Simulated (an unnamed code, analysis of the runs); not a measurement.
# From contact to tunnelling in a linear Ru-Cl chain, part 2 of 3

How fast does the current decay across a gap in a linear Ru-Cl chain?

unnamed code; DFT PBE, plane waves, PAW; relaxation of a chain's period (the session's first sound run).

So far, conductance of the junction (G₀): step 4 (the open system, stretch of the bond -0.2 Å, k-mesh 1×1×5) 1.38. Also slowest decay in the lead at the energy nearest the Fermi level (Å⁻¹): step 3 (the perfect wire) 0.165.

In doubt: warnings of the run leave room for a lower electronic state, so energies may not be the lowest and differences between runs may mislead.

**5. The open system, stretch of the bond 0.3 Å, k-mesh 1×1×5**

The bond is now opened by 0.3 Å, the other bonds kept.

The cell differs from the one that the last finished run ended in (c 27.122 → 27.622 Å).

input.yaml reads:

```yaml
crystal:
  lattice:
    - [7.5, 0.0, 0.0]
    - [0.0, 7.5, 0.0]
    - [0.0, 0.0, 27.6217924711]
  atoms:
    - { symbol: Ru, position: [0.5, 0.5, 0.0], spin: 1.95 }
    - { symbol: Cl, position: [0.5, 0.5, 0.082428251], spin: 0.13 }
    - { symbol: Ru, position: [0.5, 0.5, 0.164856502], spin: 1.95 }
    - { symbol: Cl, position: [0.5, 0.5, 0.247284753], spin: 0.13 }
    - { symbol: Ru, position: [0.5, 0.5, 0.329713003], spin: 1.95 }
    - { symbol: Cl, position: [0.5, 0.5, 0.412141254], spin: 0.13 }
    - { symbol: Ru, position: [0.5, 0.5, 0.505430495], spin: 1.95 }
    - { symbol: Cl, position: [0.5, 0.5, 0.587858746], spin: 0.13 }
    - { symbol: Ru, position: [0.5, 0.5, 0.670286997], spin: 1.95 }
    - { symbol: Cl, position: [0.5, 0.5, 0.752715247], spin: 0.13 }
    - { symbol: Ru, position: [0.5, 0.5, 0.835143498], spin: 1.95 }
    - { symbol: Cl, position: [0.5, 0.5, 0.917571749], spin: 0.13 }
magnetization:
  spin_polarized: true
kpoints:
  mp_grid: { grid: [1, 1, 5] }
scf:
  occupations: { method: fermi_dirac, width: 0.05 }
hamiltonian:
  xc: pbe
output:
  transmission:
    e_range: [-2, 2]
    de: 0.035
    kmesh: [1, 1]
    reduced_basis: true
    leads: [[10, 0]]
  dos: { projected: true, e_range: [-4, 3] }
  write_potential: true
  write_density: true
  volumetric_format: npy
```

Started as:

```sh
> dft run input.yaml --threads 4 --pin off --max-ram 8192MiB --backend cpu --events-out ev --progress --plain --runs-dir out
```

The job ended after 64 s (4 threads of AMD EPYC 9R45, shared host; peak memory 3.4 GiB; 3.9 min of CPU time).

This step gave:

```yaml
energy_at_zero_smearing: -41731.0520 eV
total_moment: 18.00 μB
absolute_moment: 18.05 μB
transmission_at_the_energy_nearest_the_fermi_level_spin_down: 2.543
step_of_the_lead_s_hamiltonian: 35.5 meV
conductance_of_the_lead_as_this_run_defines_it: 1.504 G₀
slowest_decay_in_the_lead_at_the_energy_nearest_the_fermi_level: 0.1665 Å⁻¹
conductance_of_the_junction: 1.269 G₀
```

Table of transmission by energy, zero at the Fermi level:

```
energy (eV)  spin up  spin down
     -2.000     1.64          0
     -1.895     1.81          0
     -1.790     2.68          0
     -1.685     2.82          0
     -1.615     2.81          0
     -1.510     2.76          0
     -1.405     2.68          0
     -1.300     2.52          0
     -1.195     2.26          0
     -1.090     1.91          0
     -0.985     1.61          0
     -0.915     1.38          0
     -0.810     1.30          0
     -0.705     1.23          0
     -0.600     1.15          0
     -0.495     1.01      0.854
     -0.390    0.671       1.50
     -0.285        0       1.61
     -0.215        0       2.37
     -0.110        0       2.51
     -0.005        0       2.54
      0.100        0       2.52
      0.205        0       2.42
      0.310        0       2.20
      0.415        0       2.02
      0.485        0       2.03
      0.590        0       1.54
      0.695        0       1.72
      0.800        0       1.43
      0.905        0       1.34
      1.010        0       1.19
      1.115        0      0.872
      1.185        0      0.284
      1.290        0          0
      1.395        0          0
      1.500        0          0
      1.605    0.421          0
      1.710    0.596          0
      1.815    0.683          0
      1.885    0.720          0
```

Projected DOS an atom over height of the atomic layer and energy from the Fermi level. Layers: Ru Cl Ru Cl Ru Cl Ru Cl Ru Cl Ru Cl (hydrogen named only where alone); broadened by a Gaussian of 0.15 eV, since few k-points sample the long cell.

Values in states/eV, 22 rows by 12 columns, each cell a mean:
```
0.40 0.09 0.39 0.09 0.46 0.09 0.84 0.13 0.54 0.11 0.45 0.10
1.10 0.25 1.08 0.21 0.75 0.12 0.73 0.19 1.06 0.25 1.13 0.25
2.11 0.20 2.65 0.26 2.19 0.15 2.16 0.23 2.64 0.23 2.23 0.14
3.52 0.14 3.43 0.19 3.59 0.15 3.61 0.21 3.62 0.13 3.34 0.17
2.28 0.13 1.93 0.17 2.44 0.16 2.54 0.20 1.96 0.11 2.14 0.19
2.20 0.15 2.13 0.09 2.38 0.15 2.48 0.12 1.94 0.14 2.31 0.10
4.16 0.19 4.37 0.12 3.98 0.14 4.29 0.12 4.21 0.19 4.15 0.19
3.41 0.43 3.36 0.32 3.17 0.21 3.17 0.28 3.38 0.42 3.40 0.43
1.38 0.35 1.71 0.40 1.20 0.24 1.26 0.39 1.89 0.39 1.47 0.23
1.56 0.21 1.55 0.31 1.38 0.27 1.33 0.33 1.78 0.22 1.54 0.28
3.62 0.20 3.34 0.29 3.59 0.31 3.47 0.32 3.51 0.18 3.62 0.34
3.09 0.23 3.03 0.15 3.76 0.31 3.67 0.21 2.69 0.21 3.18 0.17
1.82 0.17 2.07 0.11 1.86 0.25 2.35 0.15 1.85 0.18 1.73 0.14
3.38 0.08 3.65 0.07 2.78 0.16 3.72 0.07 3.68 0.11 3.25 0.11
2.53 0.03 2.06 0.03 2.62 0.06 2.58 0.02 2.23 0.03 2.64 0.03
0.30 0.00 0.20 0.00 0.36 0.01 0.29 0.00 0.25 0.00 0.33 0.00
0.00 0.00 0.00 0.00 0.00 0.00 0.00 0.00 0.00 0.00 0.01 0.00
0.00 0.00 0.00 0.00 0.00 0.00 0.00 0.00 0.00 0.00 0.00 0.00
0.00 0.00 0.00 0.00 0.00 0.01 0.00 0.00 0.00 0.00 0.00 0.00
0.00 0.02 0.00 0.11 0.03 0.74 0.01 0.03 0.00 0.01 0.00 0.01
0.01 0.33 0.03 0.65 0.18 3.96 0.07 0.21 0.01 0.29 0.00 0.36
0.03 1.76 0.12 1.53 0.38 5.84 0.16 0.70 0.06 1.75 0.02 2.24
```
Columns: height of the atomic layer (Å) from 0 to 25.3 (not evenly spaced); rows upwards: energy from the Fermi level (eV) from -3.98 to 1.47.

Site moment by atom:

```
atom  site moment (μB)
 Ru1              1.95
 Cl2              0.13
 Ru3              1.94
 Cl4              0.13
 Ru5              2.00
 Cl6              0.10
 Ru7              1.96
 Cl8              0.13
 Ru9              1.93
Cl10              0.13
Ru11              1.95
Cl12              0.13
```

The conductance is 1.27 G₀, with 0 spin-up and 3 spin-down channels open in the lead. The conductance is 0.92 times that of the last run that gave one. The lead's Hamiltonian steps by 35.5 meV, which the program calls too much for a lead.

**6. Conductance and thermopower from T(E)**

This step: Landauer integrals over the computed T(E), interpolated linearly between its energies (analysis of the runs above).

Conductance and thermopower are moments of T(E) over the thermal window; sliding the window along E stands for a gate that leaves T(E) rigid.

This step gave:

* conductance at 300 K, interpolated from T(E): 1.269 G₀
* thermopower at 300 K: -0.1556 μV/K
* Lorenz number over L0: 0.9909
* spin polarisation of the transmission: -100 %

T(E) held rigid; rough near sharp steps of T(E). Table of conductance at 300 K by shift of the leads' level:

```
shift of the leads' level (eV)  conductance at 300 K (G₀)
                         -1.65                       1.40
                         -1.55                       1.39
                         -1.50                       1.38
                         -1.40                       1.33
                         -1.30                       1.26
                         -1.20                       1.14
                         -1.15                       1.05
                         -1.05                      0.893
                         -0.95                      0.754
                         -0.85                      0.669
                         -0.80                      0.649
                         -0.70                      0.615
                         -0.60                      0.591
                         -0.55                      0.641
                         -0.45                       1.01
                         -0.35                      0.966
                         -0.25                      0.991
                         -0.20                       1.14
                         -0.10                       1.25
                          0.00                       1.27
                          0.10                       1.26
                          0.15                       1.24
                          0.25                       1.16
                          0.35                       1.06
                          0.45                       1.01
                          0.50                      0.964
                          0.60                      0.790
                          0.70                      0.788
                          0.75                      0.754
                          0.85                      0.693
                          0.95                      0.637
                          1.05                      0.536
                          1.10                      0.442
                          1.20                      0.126
                          1.30                    0.00484
                          1.50                     0.0384
                          1.55                      0.111
                          1.65                      0.248
```

T(E) held rigid; rough near sharp steps of T(E). Thermopower at 300 K against shift of the leads' level:

shift of the leads' level (eV), thermopower at 300 K (μV/K) and a bar from the least value:
```
    -1.65          0 #########
    -1.55          1 #########
    -1.50          2 #########
    -1.40          3 ##########
    -1.30          5 ##########
    -1.20         10 ##########
    -1.15         11 ##########
    -1.05         12 ##########
    -0.95         12 ##########
    -0.85          5 ##########
    -0.80          4 ##########
    -0.70          4 ##########
    -0.60         -5 #########
    -0.55        -26 ########
    -0.45        -15 #########
    -0.35         11 ##########
    -0.25        -19 ########
    -0.20        -15 #########
    -0.10         -3 #########
     0.00          0 #########
     0.10          2 #########
     0.15          3 ##########
     0.25          6 ##########
     0.35          6 ##########
     0.45          4 ##########
     0.50         11 ##########
     0.60          7 ##########
     0.70          3 ##########
     0.75          7 ##########
     0.85          5 ##########
     0.95          8 ##########
     1.05         21 ##########
     1.10         39 ###########
     1.20        157 #################
     1.30        433 ##############################
     1.50       -197 
     1.55       -102 #####
     1.65        -28 ########
```

The two levels move by half the bias each and T(E) is held rigid. Table of current from the zero-bias T(E) by bias:

```
bias (V)  current from the zero-bias T(E) (μA)
   0.000                                     0
   0.100                                  9.82
   0.200                                  19.6
   0.300                                  29.2
   0.400                                  38.6
   0.500                                  47.3
   0.600                                  55.3
   0.700                                  63.1
   0.800                                  71.1
   0.900                                  79.1
   1.000                                  86.5
   1.100                                  92.9
   1.200                                  98.4
   1.300                                   104
   1.400                                   109
   1.500                                   115
   1.600                                   120
   1.700                                   125
   1.800                                   130
   1.900                                   136
   2.000                                   141
```

By hand, Mott's formula: S = −(π²k²T/3e) d ln T/dE, and π²k²T/3e = 7.33 μV/K × eV at 300 K. The computed T is 2.53 at -0.075 eV and 2.54 at +0.065 eV (both spins added), so d ln T/dE ≈ 0.0290 per eV and S ≈ -0.212 μV/K, against -0.156 from the integrals.

The thermopower is -0.156 μV/K. The Lorenz ratio is 0.99, where the Wiedemann-Franz law gives 1. Moving the level by up to 0.1 eV either way gives -2.6 to 1.6 μV/K.

**7. The open system, stretch of the bond 0.7 Å, k-mesh 1×1×5**

This step: DFT PBE, plane waves, PAW; transmission of a junction in a chain (unnamed code).

The bond is now opened by 0.7 Å, the other bonds kept.

The cell differs from the one that the last finished run ended in (c 27.622 → 28.022 Å).

input.yaml, the sections that differ from step 5:

```yaml
crystal:
  lattice:
    - [7.5, 0.0, 0.0]
    - [0.0, 7.5, 0.0]
    - [0.0, 0.0, 28.0217924711]
  atoms:
    - { symbol: Ru, position: [0.5, 0.5, 0.0], spin: 1.95 }
    - { symbol: Cl, position: [0.5, 0.5, 0.08125162], spin: 0.13 }
    - { symbol: Ru, position: [0.5, 0.5, 0.16250324], spin: 1.95 }
    - { symbol: Cl, position: [0.5, 0.5, 0.243754861], spin: 0.13 }
    - { symbol: Ru, position: [0.5, 0.5, 0.325006481], spin: 1.95 }
    - { symbol: Cl, position: [0.5, 0.5, 0.406258101], spin: 0.13 }
    - { symbol: Ru, position: [0.5, 0.5, 0.512490279], spin: 1.95 }
    - { symbol: Cl, position: [0.5, 0.5, 0.593741899], spin: 0.13 }
    - { symbol: Ru, position: [0.5, 0.5, 0.674993519], spin: 1.95 }
    - { symbol: Cl, position: [0.5, 0.5, 0.756245139], spin: 0.13 }
    - { symbol: Ru, position: [0.5, 0.5, 0.83749676], spin: 1.95 }
    - { symbol: Cl, position: [0.5, 0.5, 0.91874838], spin: 0.13 }
# magnetization, kpoints, scf, hamiltonian, output: as in step 5
```

It took 62 s on 4 threads; peak memory 3.4 GiB.

Transmission against energy, zero at the Fermi level:

```
energy (eV)  spin up  spin down
      -2.00    0.578          0
      -1.90    0.908          0
      -1.79     1.58          0
      -1.69     1.92          0
      -1.65     1.93          0
      -1.58     1.89          0
      -1.48     1.71          0
      -1.37     1.42          0
      -1.23    0.936          0
      -1.12    0.684          0
      -1.02    0.546          0
      -0.92    0.463          0
      -0.81    0.416          0
      -0.70    0.382          0
      -0.60    0.344          0
      -0.49    0.275      0.190
      -0.39    0.138      0.584
      -0.28        0      0.723
      -0.18        0       1.21
      -0.07        0       1.35
      -0.01        0       1.38
       0.07        0       1.34
       0.17        0       1.13
       0.28        0      0.883
       0.38        0      0.775
       0.48        0      0.760
       0.59        0      0.636
       0.69        0      0.589
       0.80        0      0.532
       0.91        0      0.465
       1.01        0      0.377
       1.11        0      0.231
       1.22        0          0
       1.36        0          0
       1.47        0          0
       1.57   0.0901          0
       1.68    0.199          0
       1.78    0.277          0
       1.89    0.336          0
       1.99    0.384          0
```

The conductance is 0.682 G₀, with 0 spin-up and 3 spin-down channels open in the lead. The conductance is 0.54 times that of the last run that gave one. The lead's Hamiltonian steps by 33.9 meV, which the program calls too much for a lead.

**8. The open system, stretch of the bond 1.2 Å, k-mesh 1×1×5**

The bond is now opened by 1.2 Å, the other bonds kept.

The cell differs from the one that the last finished run ended in (c 28.022 → 28.522 Å).

input.yaml, the sections that differ from step 7:

```yaml
crystal:
  lattice:
    - [7.5, 0.0, 0.0]
    - [0.0, 7.5, 0.0]
    - [0.0, 0.0, 28.5217924711]
  atoms:
    - { symbol: Ru, position: [0.5, 0.5, 0.0], spin: 1.95 }
    - { symbol: Cl, position: [0.5, 0.5, 0.079827242], spin: 0.13 }
    - { symbol: Ru, position: [0.5, 0.5, 0.159654485], spin: 1.95 }
    - { symbol: Cl, position: [0.5, 0.5, 0.239481727], spin: 0.13 }
    - { symbol: Ru, position: [0.5, 0.5, 0.319308969], spin: 1.95 }
    - { symbol: Cl, position: [0.5, 0.5, 0.399136212], spin: 0.13 }
    - { symbol: Ru, position: [0.5, 0.5, 0.521036546], spin: 1.95 }
    - { symbol: Cl, position: [0.5, 0.5, 0.600863788], spin: 0.13 }
    - { symbol: Ru, position: [0.5, 0.5, 0.680691031], spin: 1.95 }
    - { symbol: Cl, position: [0.5, 0.5, 0.760518273], spin: 0.13 }
    - { symbol: Ru, position: [0.5, 0.5, 0.840345515], spin: 1.95 }
    - { symbol: Cl, position: [0.5, 0.5, 0.920172758], spin: 0.13 }
# magnetization, kpoints, scf, hamiltonian, output: as in step 7
```

Elapsed: 77 s, on 4 threads; peak memory 3.4 GiB.

The conductance is 0.216 G₀, with 0 spin-up and 3 spin-down channels open in the lead. The conductance is 0.32 times that of the last run that gave one. The lead's Hamiltonian steps by 40.3 meV, which the program calls too much for a lead. The largest term of the program's error estimate is 6 %.

**9. Transmission, stretch of the bond 1.8 Å, k-mesh 1×1×5**

The bond is now opened by 1.8 Å, the other bonds kept.

The cell differs from the one that the last finished run ended in (c 28.522 → 29.122 Å).

input.yaml reads:

```yaml
crystal:
  lattice:
    - [7.5, 0.0, 0.0]
    - [0.0, 7.5, 0.0]
    - [0.0, 0.0, 29.1217924711]
  atoms:
    - { symbol: Ru, position: [0.5, 0.5, 0.0], spin: 1.95 }
    - { symbol: Cl, position: [0.5, 0.5, 0.078182551], spin: 0.13 }
    - { symbol: Ru, position: [0.5, 0.5, 0.156365103], spin: 1.95 }
    - { symbol: Cl, position: [0.5, 0.5, 0.234547654], spin: 0.13 }
    - { symbol: Ru, position: [0.5, 0.5, 0.312730206], spin: 1.95 }
    - { symbol: Cl, position: [0.5, 0.5, 0.390912757], spin: 0.13 }
    - { symbol: Ru, position: [0.5, 0.5, 0.530904691], spin: 1.95 }
    - { symbol: Cl, position: [0.5, 0.5, 0.609087243], spin: 0.13 }
    - { symbol: Ru, position: [0.5, 0.5, 0.687269794], spin: 1.95 }
    - { symbol: Cl, position: [0.5, 0.5, 0.765452346], spin: 0.13 }
    - { symbol: Ru, position: [0.5, 0.5, 0.843634897], spin: 1.95 }
    - { symbol: Cl, position: [0.5, 0.5, 0.921817449], spin: 0.13 }
magnetization:
  spin_polarized: true
kpoints:
  mp_grid: { grid: [1, 1, 5] }
scf:
  occupations: { method: fermi_dirac, width: 0.05 }
hamiltonian:
  xc: pbe
output:
  transmission:
    e_range: [-2, 2]
    de: 0.035
    kmesh: [1, 1]
    reduced_basis: true
    leads: [[10, 0]]
  dos: { projected: true, e_range: [-4, 3] }
  write_potential: true
  write_density: true
  volumetric_format: npy
  elf: true
```

Run time: 96 s. Hardware: 4 threads; peak memory 3.5 GiB.

Transmission against energy, zero at the Fermi level:

```
energy (eV)  spin up  spin down
      -2.00   0.0102          0
      -1.90   0.0211          0
      -1.79   0.0478          0
      -1.69    0.116          0
      -1.58    0.138          0
      -1.48    0.121          0
      -1.37   0.0768          0
      -1.23   0.0414          0
      -1.12   0.0314          0
      -1.02   0.0255          0
      -0.92   0.0214          0
      -0.81   0.0191          0
      -0.70   0.0175          0
      -0.60   0.0157          0
      -0.49   0.0121    0.00857
      -0.39  0.00555     0.0291
      -0.28        0     0.0377
      -0.18        0     0.0671
      -0.07        0     0.0775
      -0.01        0     0.0815
       0.07        0     0.0733
       0.17        0     0.0443
       0.28        0     0.0349
       0.38        0     0.0344
       0.48        0     0.0343
       0.59        0     0.0311
       0.69        0     0.0291
       0.80        0     0.0263
       0.91        0     0.0226
       1.01        0     0.0173
       1.11        0    0.00935
       1.22        0          0
       1.36        0          0
       1.47        0          0
       1.57   0.0119          0
       1.68   0.0300          0
       1.78   0.0463          0
       1.89   0.0612          0
       1.99   0.0752          0
```

The conductance is 0.0394 G₀, with 0 spin-up and 3 spin-down channels open in the lead. The conductance is 0.18 times that of the last run that gave one. The lead's Hamiltonian steps by 40.4 meV, which the program calls too much for a lead. The largest term of the program's error estimate is 8 %.

[end of part 2 of 3]

[Logs are printed without paths, hosts, clocks, repeated set-up lines and the standing remarks that a program may print on its own settings, such as how far it seeks lower states.]

[Hosts, paths, dates, database ids (printed as entryN), source tags and the programs' standing remarks are cut or masked in the printed files.]
